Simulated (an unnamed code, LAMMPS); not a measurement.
# Which site? N in place of O in glassy 96B2O3-4CaO (mol %) (117 atoms), part 2 of 3

At which site of glassy 96B2O3-4CaO (mol %) (117 atoms) does N in place of O cost least, and what about the site decides it?

unnamed code; Kohn-Sham DFT, PBEsol, PAW (set soft_2), plane waves.

The cell: 46 B, 1 Ca and 70 O. The quench rate of 10 K/ps is many orders above laboratory rates. The network of bonds at the start is that of the classical potential that made the cell. The Brillouin zone is sampled at Γ only, in a cell whose shortest periodic width is 11 Å.

So far. Step 2 (Single point at the start): The r.m.s. force at the start is 0.87 eV/Å. Step 3 (Relaxation): The relaxation converged after 25 steps, 10.0 eV below its start, with a largest force component of 0.029 eV/Å.

**4. Single point at the relaxed geometry**

One more single point at the end of the walk gives the fuller output and checks the residual forces.

The input, input.yaml:

```yaml
crystal:
  lattice:
    - [10.94725, 0.0, 0.0]
    - [0.0, 10.94725, 0.0]
    - [0.0, 0.0, 10.94725]
  atoms:
    - { symbol: B, position: [0.25514, 0.14473, 0.83308] }
    - { symbol: B, position: [0.96848, 0.0675, 0.77573] }
    - { symbol: B, position: [0.39471, 0.31145, 0.45301] }
    - { symbol: B, position: [0.02028, 0.03128, 0.9941] }
    - { symbol: B, position: [0.60846, 0.32892, 0.55798] }
    - { symbol: B, position: [0.39684, 0.36754, 0.22241] }
    [... 105 atom lines left out ...]
    - { symbol: O, position: [0.46486, 0.77957, 0.23826] }
    - { symbol: O, position: [0.85605, 0.21349, 0.22091] }
    - { symbol: O, position: [0.08057, 0.21965, 0.52103] }
    - { symbol: O, position: [0.11086, 0.39981, 0.3976] }
    - { symbol: O, position: [0.17531, 0.47164, 0.80397] }
    - { symbol: O, position: [0.97086, 0.10054, 0.08757] }
kpoints:
  mp_grid: { grid: [1, 1, 1] }
hamiltonian:
  xc: pbesol
scf:
  occupations: { method: fixed }
output:
  forces: true
  stress: true
  populations: true
  dos:
    method: { smearing: { sigma: 0.1 } }
    de: 0.1
    projected: { site_lists: { B: [B], Ca: [Ca], O: [O] } }
  eigenvalues: true
  write_density: true
  write_potential: true
  volumetric_format: npy
  elf: true
```

The run is started by

```
> dft run input.yaml --threads 4 --pin off --max-ram 8192MiB --backend cpu --events-out ev --progress --plain --runs-dir out
```

Numbers of over 12 decimals in the logs are rounded to 6 here.

The log of the run:

```text
[...]
Crystal: 117 atoms, lattice volume = 1311.943 Å³
Basis set: ecut = 420 eV, 25677 PW (Γ), exchange–correlation on 150×150×150 points (8 copies of the dense FFT grid, shifted against one another)
Bands: 401, of which v1, the nominal top of the filled ones, is band 284 counted from 1 (283 counted from 0)
Symmetry: 1 space group operations
[...]
k-points: 1
[...]
SCF iter   1: F=—  HF=-48173.360324 eV  |F-HF|=—  |Δ(HF+E_count)|=         —  Δρ=1.25e-2  dr2=1.57e0  ethr=1.77e-3  ⟨swp⟩=7.0  Hψ=1413  notcnv=0  defer=115
[...]
SCF iter   9: F=-48172.956880 eV  HF=-48172.956880 eV  |F-HF|=1.22e-8  |Δ(HF+E_count)|=   5.90e-7  Δρ=2.18e-6  dr2=5.45e-8  ethr=1.76e-11  ⟨swp⟩=24.0  Hψ=4277  notcnv=0
SCF 1 converged in 9 iterations: F = -48172.956880 eV  dr2 = 5.45e-8
[...]
SCF converged after 9 iterations
Free energy (F): -48172.956880 eV
[...]
Internal energy: -48172.956880 eV  (E = F + TS)
E sigma→0 (E₀):  -48172.956880 eV
Fermi energy:    2.174567 eV
[...]
--- Forces (eV/Å), atoms counted from 1 ---
  atom   1  B      0.00474017    -0.00491779    -0.00343710
  atom   2  B      0.00068449    -0.00122571     0.00158985
  atom   3  B     -0.00252425    -0.00512657     0.00453422
  atom   4  B     -0.00067056    -0.00545869     0.00468137
  atom   5  B      0.00728107    -0.00069719     0.00773884
  atom   6  B      0.00939807    -0.02516480    -0.00785275
  atom   7  B     -0.02098699     0.00630546     0.00841012
  atom   8  B      0.00156321    -0.00121010    -0.00416542
  atom   9  B      0.00014000    -0.00028235     0.01233167
  atom  10  B     -0.00427847    -0.00458079    -0.01392858
  atom  11  B      0.00240803     0.00483330    -0.00836562
  atom  12  B      0.00091536     0.00315211    -0.01909626
  atom  13  B      0.00504456     0.00718613    -0.00057404
  atom  14  B     -0.01865010     0.00840829     0.01701761
[...]
atom 116  O      0.00890583    -0.00112660     0.00642335
  atom 117  O     -0.00034989     0.00129271    -0.00408190
  max |Σ_I F_I| component: 2.89e-5 eV/Å
--- Stress (GPa, compression-positive) ---
       -1.826252      -0.863606       0.071762
       -0.863615      -1.498337       0.967535
        0.071767       0.967541      -2.392873
  P = ⅓ Tr σ = -1.9058 GPa (-19.058 kbar)
--- Band table (eV) ---
[...]
--- Löwdin populations: 117 sites ---
  site symbol       q [e]
     0      B      2.3470
     1      B      2.3551
     2      B      2.3744
[...]
116      O      6.3843
  spilling = 0.009351 (of n_electrons = 568.000000)
```

Wall time 19 s (4 threads of Arm Neoverse V2, shared host); peak memory 1.7 GiB; 75 s of CPU time.

Read from the output:

```yaml
free_energy: -48172.9569 eV
free_energy_per_atom: -411.7347 eV/atom
scf_cycles: 9
pressure: -1.906 GPa
r_m_s_force_component: 0.00778 eV/Å
longest_force: 0.03988 eV/Å
fermi_energy: 2.175 eV
spacing_of_highest_filled_and_lowest_empty_level: 4.53 eV
spilling_of_the_projection: 0.009351
```

Löwdin charges by element and coordination (they lack the spilled electrons, 0.045 e an atom on average):

```
element  coordination  atoms  mean charge (e)  spread   least    most
      B           all     46            0.646  0.0282   0.545   0.682
      B             3     43            0.650  0.0249   0.545   0.682
      B             4      3            0.591  8.0e-4   0.590   0.592
     Ca           all      1             1.80       0    1.80    1.80
      O           all     70           -0.374  0.0385  -0.520  -0.298
      O             2     63           -0.366  0.0197  -0.419  -0.324
      O             3      7           -0.452   0.068  -0.520  -0.298
```

Density of states as counts of states in windows of 1 eV (from the Fermi level), total and the larger projections:

```
from (eV)  to (eV)  total   O p   B p
      -10       -9   27.7  19.8   2.8
       -9       -8   32.5  22.5   6.2
       -8       -7   41.9  28.6  11.2
       -7       -6   23.2  15.9   6.4
       -6       -5   24.3  16.4   6.8
       -5       -4   37.1  27.1   8.1
       -4       -3   54.5  44.9   6.8
       -3       -2   71.2  65.4   3.4
       -2       -1   72.8  69.7   1.4
       -1        0   20.7  19.9   0.4
        0        1    1.3   1.2   0.0
        1        4    0.0   0.0   0.0
        4        5    6.3   0.8   3.9
```

With fixed occupations the program's Fermi level is the highest filled level; weight inside the gap is the broadening of levels at its edges.

Between -26 and -10 eV lie 159 more states.

The levels nearest the highest filled one (over half full), pooled over k-points and spins:

```
level less the highest filled one (eV)  occupation
                                -0.733           2
                                -0.714           2
                                -0.617           2
                                -0.547           2
                                -0.491           2
                                     0           2
                                  4.53           0
                                  4.73           0
                                  4.94           0
                                  4.98           0
                                  5.17           0
                                  5.23           0
```

ELF in the ac plane at fractional y = 0.329, with atoms of B and Ca and O within 0.2 Å of it. It is the smooth field of the valence electrons, not physical close to the nuclei.

Ten even steps from '0' (0.00) to '9' (0.86), each cell a mean:
```
8879831000000000123467438967843
8878733332000000000122028968843
6898437875200000001345224788721
2454259987410000012333211134200
0012368887410000000111000000000
1001235665300000000000000000012
6410001221000000002344200001467
9740000000000111015899720004898
9841000011001576315898620005898
7410001577302899852454100004899
2111103899723885891033221001454
0011125988853986893377764100000
0013425888950587752467864100000
0247853677632432100123320000000
2467752111269975200000000000000
1343211000388699610002344200000
0000000000388798500147898300000
2676300001268863100379997200000
7999930123322343210268984101001
8999950123335888851013431001001
5899820011126988971122100000000
0233100000015889953689620000000
1333100000002577537999830255410
5899720000000123247899723799732
```
Columns run along a (10.9 Å), rows up along c (10.9 Å). Atoms in or near the plane, at fractional coordinates: B at (0.39, 0.45), B at (0.61, 0.56), B at (0.72, 0.92), Ca at (0.08, 0.19), O at (0.85, 0.95), O at (0.07, 0.95), O at (0.49, 0.54).

Electrostatic potential energy in the ac plane at fractional y = 0.329, with atoms of B and Ca and O within 0.2 Å of it. With pseudopotentials it is smooth inside the atoms' cores, unlike the true potential.

Ten even steps from '0' (-42 eV) to '9' (10 eV), each cell a mean:
```
6102899999999999999975246201578
6102678999999999999971004201688
8755225899999999999984136767999
9985104689999999999998889999999
9987666789999999999999999999999
9999899999999999999999999999999
9999999999999999999999999999999
6899999999999999999888999999853
3799999999999999987768999999830
6899999999999975661148999999975
9999999977898610120027999999999
9999888511565410263257999999999
9998546522410156888888999999999
9987435888620278999999999999999
9987778899874469999999999999999
9998889999971028999999888999999
8888899999972038999998668899999
7544689999863479999995237899998
5100278999730378999997568999998
5000168999864555899999999999988
6312478999988610489999999999998
8777889999999842468888999999998
8888999999999987557534899999998
8768999999999998778634789867888
```
Columns run along a (10.9 Å; values clipped at the 3rd and 97th percentile), rows up along c (10.9 Å). Atoms in or near the plane, at fractional coordinates: B at (0.39, 0.45), B at (0.61, 0.56), B at (0.72, 0.92), Ca at (0.08, 0.19), O at (0.85, 0.95), O at (0.07, 0.95), O at (0.49, 0.54).

The highest filled and lowest empty levels differ by 4.53 eV (at Γ alone); a semilocal functional tends to put such gaps too low. In a disordered cell it changes from sample to sample, and tail or defect levels can set it. Mean Löwdin charges: B +0.65, Ca +1.80, O -0.37 e (they miss 0.94 % of the electrons, so they add up to more than the cell's charge). The largest share in the top eV of filled states is O p (97 % of the projected weight), and in the lowest eV of empty states B p (73 % of the projected weight).

**5. N on a site of O, site O60**

The site has 2 bonded neighbours (B2) at 1.37 Å on average, by cutoffs that count no bonds between two metal atoms or like ions. The change is made in the relaxed cell and the atoms are relaxed again, with spin allowed.

The input, input.yaml:

```yaml
crystal:
  lattice:
    - [10.94725, 0.0, 0.0]
    - [0.0, 10.94725, 0.0]
    - [0.0, 0.0, 10.94725]
  atoms:
    [... atom lines 1 to 56 left out ...]
    - { symbol: O, position: [0.13183, 0.53311, 0.11864] }
    - { symbol: O, position: [0.68034, 0.18381, 0.35453] }
    - { symbol: O, position: [0.80745, 0.57227, 0.43031] }
    - { symbol: "N", position: [0.66006, 0.26468, 0.65102], spin: 0.6 }
    - { symbol: O, position: [0.41834, 0.85562, 0.03884] }
    - { symbol: O, position: [0.32349, 0.55915, 0.02152] }
    - { symbol: O, position: [0.95403, 0.86283, 0.42823] }
    [... atom lines 64 to 117 left out ...]
magnetization:
  spin_polarized: true
kpoints:
  mp_grid: { grid: [1, 1, 1] }
hamiltonian:
  xc: pbesol
scf:
  occupations: { method: fermi_dirac, width: 0.025 }
  lower_state_search: "off"
output:
  forces: true
  eigenvalues: true
relax:
  f_tol: 0.05
  max_steps: 90
```

The log of the run:

```text
[...]
Crystal: 117 atoms, lattice volume = 1311.943 Å³
Basis set: ecut = 420 eV, 25677 PW (Γ), exchange–correlation on 150×150×150 points (8 copies of the dense FFT grid, shifted against one another)
Bands: 402, of which v1, the nominal top of the filled ones, is band 284 counted from 1 (283 counted from 0)
Symmetry: 1 space group operations
[...]
k-points: 1
[...]
Starting moments: Σ|m| = 1.8 μB on 3 of 117 sites
[...]
SCF iter   1: F=—  HF=-48039.307540 eV  |F-HF|=—  |Δ(HF+E_count)|=         —  Δρ=5.79e-2 (↑5.52e-2 ↓5.79e-2)  dr2=1.66e2  dr2_m=3.84e-1  M=0.015 μB ∫|m|=0.246 μB  β_m=0.30  ethr=3.10e-3  ⟨swp⟩=10.5  Hψ=4148  notcnv=0  defer=190
[...]
spin=Collinear: Resta preconditioning applied to the charge; magnetization (m = ρ↑ − ρ↓) channel mixes plain (no charge-response kernel on spin).
SCF iter   2: F=—  HF=-48002.379125 eV  |F-HF|=—  |Δ(HF+E_count)|=    3.69e1  Δρ=3.09e-2 (↑2.98e-2 ↓3.09e-2)  dr2=4.54e1  dr2_m=3.03e-1  M=0.999 μB ∫|m|=1.041 μB  β_m=0.30  ethr=3.10e-3  ⟨swp⟩=3.0  Hψ=1515  notcnv=0  defer=226
[...]
SCF iter   8: F=—  HF=-47988.280368 eV  |F-HF|=—  |Δ(HF+E_count)|=   1.83e-2  Δρ=1.07e-3 (↑1.00e-3 ↓1.07e-3)  dr2=1.52e-3  dr2_m=1.25e-2  M=1.000 μB ∫|m|=1.062 μB  β_m=0.30  ethr=1.16e-6  ⟨swp⟩=2.0  Hψ=1380  notcnv=0  defer=228
[...]
spin-set hold released at iteration 8 (site moments contracting): the magnetisation degrees of freedom join the quasi-Newton model from the next iteration; the mixer history was flushed
SCF iter   9: F=—  HF=-47988.286785 eV  |F-HF|=—  |Δ(HF+E_count)|=   6.42e-3  Δρ=8.28e-4 (↑7.68e-4 ↓8.28e-4)  dr2=9.81e-4  dr2_m=7.45e-3  M=1.000 μB ∫|m|=1.069 μB  β_m=0.65  ethr=2.69e-7  ⟨swp⟩=3.0  Hψ=1006  notcnv=0  defer=228
[...]
SCF iter  13: F=-47988.296837 eV  HF=-47988.296834 eV  |F-HF|=3.03e-6  |Δ(HF+E_count)|=   1.01e-6  Δρ=6.42e-6 (↑5.90e-6 ↓6.42e-6)  dr2=1.73e-6  dr2_m=2.26e-7  M=1.000 μB ∫|m|=1.104 μB  ethr=4.95e-9  ⟨swp⟩=3.5  Hψ=2566  notcnv=0
SCF 1 converged in 13 iterations: F = -47988.296837 eV  dr2 = 1.73e-6
[...]
relax step   1: F+E_penalty+E_count = -47988.29683729 eV  Δ(F+E_penalty+E_count) = +0.000e0 eV  max|allowed force component| = 1.215e0 eV/Å  Δτ_max = 0.0000 Å  (13 SCF iters, dr2 threshold 6.25e-5 eV, accepted)
[... from here on, the SCF cycles and remarks between the steps are left out ...]
relax step   2: F+E_penalty+E_count = -47988.41429254 eV  Δ(F+E_penalty+E_count) = -1.175e-1 eV  max|allowed force component| = 6.556e-1 eV/Å  Δτ_max = 0.0432 Å  (6 SCF iters, dr2 threshold 9.23e-5 eV, accepted)
relax step   3: F+E_penalty+E_count = -47988.47078089 eV  Δ(F+E_penalty+E_count) = -5.649e-2 eV  max|allowed force component| = 3.258e-1 eV/Å  Δτ_max = 0.0521 Å  (6 SCF iters, dr2 threshold 2.69e-5 eV, accepted)
relax step   4: F+E_penalty+E_count = -47988.51468752 eV  Δ(F+E_penalty+E_count) = -4.391e-2 eV  max|allowed force component| = 4.148e-1 eV/Å  Δτ_max = 0.1326 Å  (7 SCF iters, dr2 threshold 2.62e-5 eV, accepted)
relax step   5: F+E_penalty+E_count = -47988.54548430 eV  Δ(F+E_penalty+E_count) = -3.080e-2 eV  max|allowed force component| = 2.770e-1 eV/Å  Δτ_max = 0.0308 Å  (5 SCF iters, dr2 threshold 4.25e-5 eV, accepted)
relax step   6: F+E_penalty+E_count = -47988.58984361 eV  Δ(F+E_penalty+E_count) = -4.436e-2 eV  max|allowed force component| = 2.800e-1 eV/Å  Δτ_max = 0.1428 Å  (7 SCF iters, dr2 threshold 3.42e-5 eV, accepted)
relax step   7: F+E_penalty+E_count = -47988.61850387 eV  Δ(F+E_penalty+E_count) = -2.866e-2 eV  max|allowed force component| = 2.991e-1 eV/Å  Δτ_max = 0.0382 Å  (6 SCF iters, dr2 threshold 3.50e-5 eV, accepted)
relax step   8: F+E_penalty+E_count = -47988.63321974 eV  Δ(F+E_penalty+E_count) = -1.472e-2 eV  max|allowed force component| = 6.492e-1 eV/Å  Δτ_max = 0.2000 Å  (6 SCF iters, dr2 threshold 8.95e-5 eV, accepted)
relax step   9: F+E_penalty+E_count = -47988.68674900 eV  Δ(F+E_penalty+E_count) = -5.353e-2 eV  max|allowed force component| = 1.800e-1 eV/Å  Δτ_max = 0.0962 Å  (6 SCF iters, dr2 threshold 1.00e-4 eV, accepted)
relax step  10: F+E_penalty+E_count = -47988.68524979 eV  Δ(F+E_penalty+E_count) = +1.499e-3 eV  max|allowed force component| = 4.413e-1 eV/Å  Δτ_max = 0.2000 Å  (10 SCF iters, rejected (line search))
relax step  11: F+E_penalty+E_count = -47988.70625866 eV  Δ(F+E_penalty+E_count) = -1.951e-2 eV  max|allowed force component| = 1.455e-1 eV/Å  Δτ_max = 0.0973 Å  (10 SCF iters, accepted)
relax step  12: F+E_penalty+E_count = -47988.70053845 eV  Δ(F+E_penalty+E_count) = +5.720e-3 eV  max|allowed force component| = 1.610e-1 eV/Å  Δτ_max = 0.1000 Å  (10 SCF iters, rejected (line search))
relax step  13: F+E_penalty+E_count = -47988.71809922 eV  Δ(F+E_penalty+E_count) = -1.184e-2 eV  max|allowed force component| = 6.830e-2 eV/Å  Δτ_max = 0.0489 Å  (9 SCF iters, accepted)
relax step  14: F+E_penalty+E_count = -47988.72037012 eV  Δ(F+E_penalty+E_count) = -2.271e-3 eV  max|allowed force component| = 9.025e-2 eV/Å  Δτ_max = 0.0500 Å  (9 SCF iters, accepted)
relax step  15: F+E_penalty+E_count = -47988.72337522 eV  Δ(F+E_penalty+E_count) = -3.005e-3 eV  max|allowed force component| = 7.133e-2 eV/Å  Δτ_max = 0.0229 Å  (8 SCF iters, accepted)
relax step  16: F+E_penalty+E_count = -47988.72384013 eV  Δ(F+E_penalty+E_count) = -4.649e-4 eV  max|allowed force component| = 4.657e-2 eV/Å  Δτ_max = 0.0162 Å  (6 SCF iters, dr2 threshold 3.18e-6 eV, accepted)
relax step  17: F+E_penalty+E_count = -47988.72384035 eV  Δ(F+E_penalty+E_count) = -2.148e-7 eV  max|allowed force component| = 4.661e-2 eV/Å  Δτ_max = 0.0000 Å  (3 SCF iters, accepted)
SCF converged after 3 iterations
Magnetization: 1.0000 μB (284.0000 up, 283.0000 down)
Absolute magnetization: 1.1051 μB (∫|ρ↑−ρ↓|, with the PAW one-centre terms)
[...]
Per-site moments (μB) at R_I (Å): [(-9.271660683705765e-7, 0.563990), (-4.02501654087165e-6, 0.554652), (0.000387155, 0.554794), (-4.045251552556581e-7, 0.558971), (-0.00525484, 0.560662), [...]
Free energy (F): -47988.723840 eV
[...]
Internal energy: -47988.723840 eV  (E = F + TS)
E sigma→0 (E₀):  -47988.723840 eV
Fermi energy:    2.945706 eV
[...]
--- Forces (eV/Å), atoms counted from 1 ---
  atom   1  B      0.00181270     0.00335129    -0.00362250
  atom   2  B      0.00417569     0.00078904    -0.00924254
  atom   3  B      0.01009138    -0.01243587     0.00553010
  atom   4  B      0.00016350    -0.02947776    -0.01629411
  atom   5  B     -0.02101349     0.03166725    -0.02777894
  atom   6  B     -0.01401913     0.00269524    -0.00990875
  atom   7  B     -0.00820152     0.01229501     0.03847905
  atom   8  B      0.00223630    -0.00248746    -0.00603630
  atom   9  B     -0.01248385    -0.01929935     0.00643470
  atom  10  B     -0.00017603     0.01728480     0.00049362
  atom  11  B     -0.00699619     0.00402352     0.02616846
  atom  12  B      0.00633761    -0.01648210     0.00262641
  atom  13  B     -0.00234964     0.00219341    -0.00281723
  atom  14  B      0.01329408     0.01187068    -0.00740708
[...]
atom 116  O      0.00699018    -0.00308485     0.00331084
  atom 117  O      0.00897271     0.01471941     0.00575743
  max |Σ_I F_I| component: 1.77e-4 eV/Å
--- Band table (eV) ---
[...]
--- Relaxed structure (17 steps of the walk, 15 accepted, 0 SCFs on fresh bases) ---
  F+E_penalty+E_count = -47988.72384035 eV   max|allowed force component| = 4.661e-2 eV/Å
  atoms:
    - { symbol: B, position: [0.253660, 0.148812, 0.829671] }
    - { symbol: B, position: [0.971276, 0.067667, 0.774617] }
    - { symbol: B, position: [0.401413, 0.307288, 0.430806] }
    - { symbol: B, position: [0.020016, 0.032786, 0.992372] }
[...]
- { symbol: O, position: [0.962924, 0.101920, 0.080704] }
```

Run time: 7.7 min. Hardware: 4 threads; peak memory 2.9 GiB; 30 min of CPU time.

The relaxation converged after 17 steps, 0.427 eV below its start, with a largest force component of 0.047 eV/Å.

A closer look about the N atom, after relaxation: 15 atoms, nearest first, numbered in the order of the input, with positions taken from that point.

```
atom      x      y      z  distance (Å)  bonds  moment (μB)
 N60   0.00   0.00   0.00          0.00      2         0.39
 B44   0.21  -0.69   1.21          1.41      3        -0.01
  B5  -0.39   0.94  -0.98          1.42      3        -0.01
 O77  -1.70   0.99  -1.36          2.39      2         0.03
 O66   1.13  -0.22   2.10          2.40      2         0.07
 O89   0.57   1.81  -1.48          2.41      2         0.01
 O88  -0.48  -1.86   1.53          2.45      2         0.02
 B28   0.36   2.49   1.48          2.91      3         0.00
 B29   0.50  -1.80  -2.36          3.01      3         0.00
O100  -0.56  -2.41  -1.75          3.03      2         0.00
 O56   1.61   2.49   0.92          3.11      2         0.00
 O58   0.30  -0.61  -3.05          3.12      2         0.00
O109   0.06   1.88   2.64          3.24      2         0.00
O108  -0.65   3.13   0.73          3.28      2         0.00
 B24   0.83   0.74   3.19          3.37      4         0.00
```

The column of bonds counts only the pairs O-B within 1.83 Å, O-Ca within 2.83 Å, B-N within 1.82 Å; other neighbours, such as metal atoms beside each other in a compound, aren't counted, and periodic images can show an atom twice.

The largest move is 0.58 Å, by O88.

(Continued in part 3 of 3.)

[Logs are printed without paths, hosts, clocks, repeated set-up lines and the standing remarks that a program may print on its own settings, such as how far it seeks lower states.]

[Hosts, paths, dates, database ids (printed as entryN), source tags and the programs' standing remarks are cut or masked in the printed files.]
